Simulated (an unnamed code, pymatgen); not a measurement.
## Simulating diffraction from Cs3Tl

Wanted: positions, intensities and indices of the lines of Cs3Tl. The structure is made up (other elements in a known structure type) and was relaxed with DFT (PBE) in that symmetry; it need not be stable.

Library: pymatgen 2026.9.24; kinematic powder neutron diffraction, constant wavelength, bound coherent scattering lengths of natural elements, Lorentz factor 1/(sin² θ cos θ), nuclear scattering alone.

## Run 1: neutrons of λ = 1.5402 Å

File sample.cif:

```cif
data_sample
_cell_length_a 6.91453
_cell_length_b 6.91453
_cell_length_c 11.62109
_cell_angle_alpha 90.0000
_cell_angle_beta 90.0000
_cell_angle_gamma 90.0000
_space_group_name_H-M_alt 'I4/mmm'
_space_group_IT_number 139
loop_
_space_group_symop_operation_xyz
  'x,y,z'
  '-x,-y,-z'
  '-y,x,z'
  'y,-x,-z'
  '-x,-y,z'
  'x,y,-z'
  'y,-x,z'
  '-y,x,-z'
  'x,-y,-z'
  '-x,y,z'
  '-y,-x,-z'
  'y,x,z'
  '-x,y,-z'
  'x,-y,z'
  'y,x,-z'
  '-y,-x,z'
  'x+1/2,y+1/2,z+1/2'
  '-x+1/2,-y+1/2,-z+1/2'
  '-y+1/2,x+1/2,z+1/2'
  'y+1/2,-x+1/2,-z+1/2'
  '-x+1/2,-y+1/2,z+1/2'
  'x+1/2,y+1/2,-z+1/2'
  'y+1/2,-x+1/2,z+1/2'
  '-y+1/2,x+1/2,-z+1/2'
  'x+1/2,-y+1/2,-z+1/2'
  '-x+1/2,y+1/2,z+1/2'
  '-y+1/2,-x+1/2,-z+1/2'
  'y+1/2,x+1/2,z+1/2'
  '-x+1/2,y+1/2,-z+1/2'
  'x+1/2,-y+1/2,z+1/2'
  'y+1/2,x+1/2,-z+1/2'
  '-y+1/2,-x+1/2,z+1/2'
loop_
_atom_site_label
_atom_site_type_symbol
_atom_site_fract_x
_atom_site_fract_y
_atom_site_fract_z
_atom_site_occupancy
  Tl1 Tl 0.000000 0.000000 0.000000 1
  Cs1 Cs 0.500000 0.500000 0.000000 1
  Cs2 Cs 0.500000 0.000000 0.250000 1
```

run.py:

```python
from pymatgen.analysis.diffraction.neutron import NDCalculator
from pymatgen.core import Structure

s = Structure.from_file("sample.cif")
print(s.composition.formula, "|", len(s), "sites | density %.3f g/cm^3" % s.density)
calc = NDCalculator(wavelength=1.5402, debye_waller_factors={"Tl": 0.3, "Cs": 0.35})
pat = calc.get_pattern(s, two_theta_range=(10, 45))
print("two_theta,d_spacing,intensity,reflections")
for tt, d, i, hkls in zip(pat.x, pat.d_hkls, pat.y, pat.hkls):
    if i < 0.1:
        continue
    print(f"{tt:.3f},{d:.4f},{i:.2f}," + " ".join("(" + " ".join(map(str, h["hkl"])) + ")x%d" % h["multiplicity"] for h in hkls))
```

```console
$ python run.py
```

```text
Cs6 Tl2 | 8 sites | density 3.605 g/cm^3
two_theta,d_spacing,intensity,reflections
14.893,5.9422,4.51,(1 0 1)x8
15.232,5.8105,1.08,(0 0 2)x2
18.124,4.8893,1.53,(1 1 0)x4
23.758,3.7411,100.00,(1 1 2)x8
25.741,3.4573,42.78,(2 0 0)x4
26.344,3.3795,1.48,(1 0 3)x8
29.868,2.9883,2.32,(2 1 1)x16
30.045,2.9711,1.15,(2 0 2)x8
30.742,2.9053,15.18,(0 0 4)x2
35.918,2.4976,0.82,(1 1 4)x8
36.723,2.4447,21.67,(2 2 0)x4
37.164,2.4167,1.54,(2 1 3)x16
39.831,2.2608,0.68,(3 0 1)x8
39.968,2.2533,0.67,(2 2 2)x8
40.514,2.2242,36.08,(2 0 4)x8
40.920,2.2031,0.64,(1 0 5)x8
41.243,2.1866,0.63,(3 1 0)x8
44.210,2.0465,61.48,(3 1 2)x16
```

Run time: 1.5 s on 4 threads of Arm Neoverse V1, with other jobs on the host, peak memory 0.17 GiB.

18 lines are printed; the strongest is 112 at 23.76° (d = 3.741 Å).

**Reading.** The cell of run 1 is tetragonal, I4/mmm. All indices obey h+k+l=2n, so the lattice is body-centred (I). The space group sets no further condition on zones or rows. Absences alone leave I4, I-4, I4/m, I422, I4mm, I-4m2, I-42m and I4/mmm; intensities must choose among them.

[Logs are printed without paths, hosts, clocks, repeated set-up lines and the standing remarks that a program may print on its own settings, such as how far it seeks lower states.]

[A formula made up here can match a known compound.]
